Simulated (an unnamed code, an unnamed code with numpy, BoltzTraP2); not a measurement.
# Strain and the band edges of HfC (invented, zincblende type), part 2 of 2

Wanted: volume and shear deformation potentials of HfC (invented, zincblende type), with elastic constants from the same runs. The cell was relaxed beforehand at this level; its volume lies 30.0 % under that of the starting entry.

unnamed code; DFT PBE, scalar-relativistic, plane waves, PAW.

So far. Step 6 (Strained cell: along z, +0.5 %): At this level the gap is 0.30 eV on the k-mesh of the self-consistent run, which can miss the band edges. Step 7 (Strained cell: along z, -0.5 %): The run ends at a pressure of 0.78 GPa.

**8. Strained cell: shear along [111], +0.5 % (continued)**

From the run's Fermi level; bands 1 to 15 are filled. Levels at the listed points:

```csv
k1,k2,k3,band 13 (eV),band 14 (eV),band 15 (eV),band 16 (eV),band 17 (eV),band 18 (eV)
-0.25,0.5,0.25,-2.964,-2.116,-0.1504,0.1389,3.371,4.919
0.5,-0.25,0.25,-2.964,-2.116,-0.1504,0.1389,3.371,4.919
-0.25,0.25,0.5,-2.964,-2.116,-0.1504,0.1389,3.371,4.919
-0.2508,0.5,0.2492,-2.964,-2.115,-0.1504,0.1389,3.371,4.919
0.5,-0.2508,0.2492,-2.964,-2.115,-0.1504,0.1389,3.371,4.919
-0.2508,0.2492,0.5,-2.964,-2.115,-0.1504,0.1389,3.371,4.919
0.5,0.2492,-0.2508,-2.964,-2.115,-0.1504,0.1389,3.371,4.919
0.2492,-0.2508,0.5,-2.964,-2.115,-0.1504,0.1389,3.371,4.919
0.2492,0.5,-0.2508,-2.964,-2.115,-0.1504,0.1389,3.371,4.919
```

The relaxation ends 0.6 meV an atom lower, with a largest force component of 2.4e-4 eV/Å.

**9. Strained cell: shear along [111], -0.5 %**

The same strain reversed: the difference of the two runs gives the linear term.

The cell differs from the one that the last finished run ended in (a 3.585 → 3.549 Å, b 3.585 → 3.549 Å, c 3.585 → 3.549 Å, α 59.3 → 60.7°, β 59.3 → 60.7°, γ 59.3 → 60.7°).

Input file input.yaml:

```yaml
crystal:
  lattice:
    - [-0.0252209983, 2.5094893272, 2.5094893272]
    - [2.5094893272, -0.0252209983, 2.5094893272]
    - [2.5094893272, 2.5094893272, -0.0252209983]
  atoms:
    - { symbol: Hf, position: [0.0, 0.0, 0.0] }
    - { symbol: C, position: [0.75, 0.75, 0.75] }
kpoints:
  mp_grid: { grid: [10, 10, 10] }
hamiltonian:
  xc: pbe
scf:
  occupations: { method: gaussian, width: 0.01 }
  n_extra_bands: 6
output:
  forces: true
  stress: true
  eigenvalues: true
  eigenstates:
    kpoints:
      - [-0.250006029, 0.5, 0.249993971]
      - [0.5, -0.250006029, 0.249993971]
      - [-0.250006029, 0.249993971, 0.5]
      - [-0.250763553, 0.5, 0.249236447]
      - [0.5, -0.250763553, 0.249236447]
      - [-0.250763553, 0.249236447, 0.5]
      - [0.5, 0.249236447, -0.250763553]
      - [0.249236447, -0.250763553, 0.5]
      - [0.249236447, 0.5, -0.250763553]
  write_potential: true
  volumetric_format: npy
relax:
  adjacent_minimum: "off"
  f_tol: 0.002
  max_steps: 30
```

Launch:

```console
dft run input.yaml --threads 2 --pin off --max-ram 5120MiB --backend cpu --events-out ev --progress --plain --runs-dir out
```

Numbers of over 12 decimals in the logs are rounded to 6 here.

The log of the run:

```text
[...]
Crystal: 2 atoms, lattice volume = 32.084 Å³
Basis set: ecut = 420 eV, 609 PW (Γ), exchange–correlation on 48×48×48 points (8 copies of the dense FFT grid, shifted against one another)
Bands: 21, of which v1, the nominal top of the filled ones, is band 15 counted from 1 (14 counted from 0)
Symmetry: 6 space group operations
[...]
k-point 115: bands = [... 11 lower, 5.8481, 11.8502, 13.0399, 13.0399, 18.6520, 19.1100, 19.1100, 21.3447, ... 2 higher]
--- Relaxed structure (3 steps of the walk, 3 accepted, 0 SCFs on fresh bases) ---
  F+E_penalty+E_count = -15972.86922512 eV   max|allowed force component| = 3.353e-4 eV/Å
  atoms:
    - { symbol: Hf, position: [0.000876574, 0.000876574, 0.000876574] }
    - { symbol: C, position: [0.749123, 0.749123, 0.749123] }
[key lines of the parts left out:]
SCF converged after 6 iterations
Free energy (F): -15972.869225 eV
Fermi energy:    14.895599 eV
P = ⅓ Tr σ = -0.0136 GPa (-0.136 kbar)
```

It took 7.8 s on 2 threads of Intel Xeon Platinum 8488C (Sapphire Rapids), shared host; peak memory 0.46 GiB.

From the run's Fermi level; bands 1 to 15 are filled. Levels at the listed points:

```csv
k1,k2,k3,band 13 (eV),band 14 (eV),band 15 (eV),band 16 (eV),band 17 (eV),band 18 (eV)
-0.25,0.5,0.25,-2.964,-2.116,-0.1506,0.1389,3.371,4.919
0.5,-0.25,0.25,-2.964,-2.116,-0.1506,0.1389,3.371,4.919
-0.25,0.25,0.5,-2.964,-2.116,-0.1506,0.1389,3.371,4.919
-0.2508,0.5,0.2492,-2.964,-2.116,-0.1506,0.1389,3.371,4.919
0.5,-0.2508,0.2492,-2.964,-2.116,-0.1506,0.1389,3.371,4.919
-0.2508,0.2492,0.5,-2.964,-2.116,-0.1506,0.1389,3.371,4.919
0.5,0.2492,-0.2508,-2.964,-2.116,-0.1506,0.1389,3.371,4.919
0.2492,-0.2508,0.5,-2.964,-2.116,-0.1506,0.1389,3.371,4.919
0.2492,0.5,-0.2508,-2.964,-2.116,-0.1506,0.1389,3.371,4.919
```

The relaxation ends 0.7 meV an atom lower, with a largest force component of 3.4e-4 eV/Å.

**10. Deformation potentials**

Levels of different cells share no zero. Differences between bands need none; single edges are taken against the potential at the nuclei and a deep semicore band.

This step: DFT PBE, scalar-relativistic, plane waves, PAW (unnamed code with numpy post-processing).

Numbers from this step:

| Quantity | Value |
| --- | --- |
| bulk modulus | 155.6 GPa |
| conduction volume potential | 4.604 eV, from the deepest semicore band |
| valence volume potential | 3.127 eV, from the deepest semicore band |
| C11 | 170.9 GPa |
| C12 | 147.8 GPa |
| C44 | 59 GPa |
| volume deformation potential of the gap | 1.477 eV, dE_gap/dlnV |
| pressure coefficient of the gap | -9.5 meV/GPa |

Central differences at +-0.005; hydro per unit volume strain; trig: xy = yz = xz; mean over a degenerate set; potential at the nuclei: smooth potential under a Gaussian of 0.2 Å, mean over atoms; neither reference gives absolute potentials. Deformation, by row:

```csv
strain,band,point,kx (Å⁻¹),ky (Å⁻¹),kz (Å⁻¹),"dE/d(strain), from the electrostatic potential at the nuclei (eV)",the same from the deepest semicore band (eV),lowest branch less the mean (eV),highest branch less the mean (eV)
hydro,conduction,W,0,0.623,-1.246,4.432,4.604,-,-
hydro,valence,W,0,0.621,1.246,2.955,3.127,-,-
zz,conduction,W,0,0.623,-1.246,3.722,3.892,-,-
zz,conduction,W,0,-1.246,0.623,5.827,5.997,-,-
zz,valence,W,0,0.621,1.246,4.531,4.701,-,-
zz,valence,W,0,-1.246,0.621,-0.187,-0.017,-,-
zz,valence,W,0.621,-1.246,0,4.52,4.691,-,-
trig,conduction,W,0,0.623,-1.246,-0.019,-0.011,-,-
trig,valence,W,0,0.621,1.246,0.002,0.01,-,-
```

One per cent more volume, by uniform scaling, moves the gap of 0.29 eV by +15 meV.

**11. What came out**

```json
{
 "bulk modulus": "155.6 GPa",
 "conduction volume potential": "4.604 eV, from the deepest semicore band",
 "valence volume potential": "3.127 eV, from the deepest semicore band",
 "C11": "170.9 GPa",
 "C12": "147.8 GPa",
 "C44": "59 GPa",
 "volume deformation potential of the gap": "1.477 eV, dE_gap/dlnV",
 "pressure coefficient of the gap": "-9.5 meV/GPa"
}
```

The gap changes by 1.48 eV per unit of uniform volume strain, and by -10 meV per GPa of hydrostatic pressure. Uniform shrinking of the cell narrows the gap. Differences between bands need no reference. Shifts of a single edge depend on the reference, and neither one used here is absolute. Spin–orbit coupling is left out, which can shift and split bands of the heavier elements. The structure was built on a prototype and is not known to exist; its stability against other structures was not tested.

[Launcher and loader lines and one remark on files are left out of these logs.]

[Logs are printed without paths, hosts, clocks, repeated set-up lines and the standing remarks that a program may print on its own settings, such as how far it seeks lower states.]

[Hosts, paths, dates, database ids (printed as entryN), source tags and the programs' standing remarks are cut or masked in the printed files.]
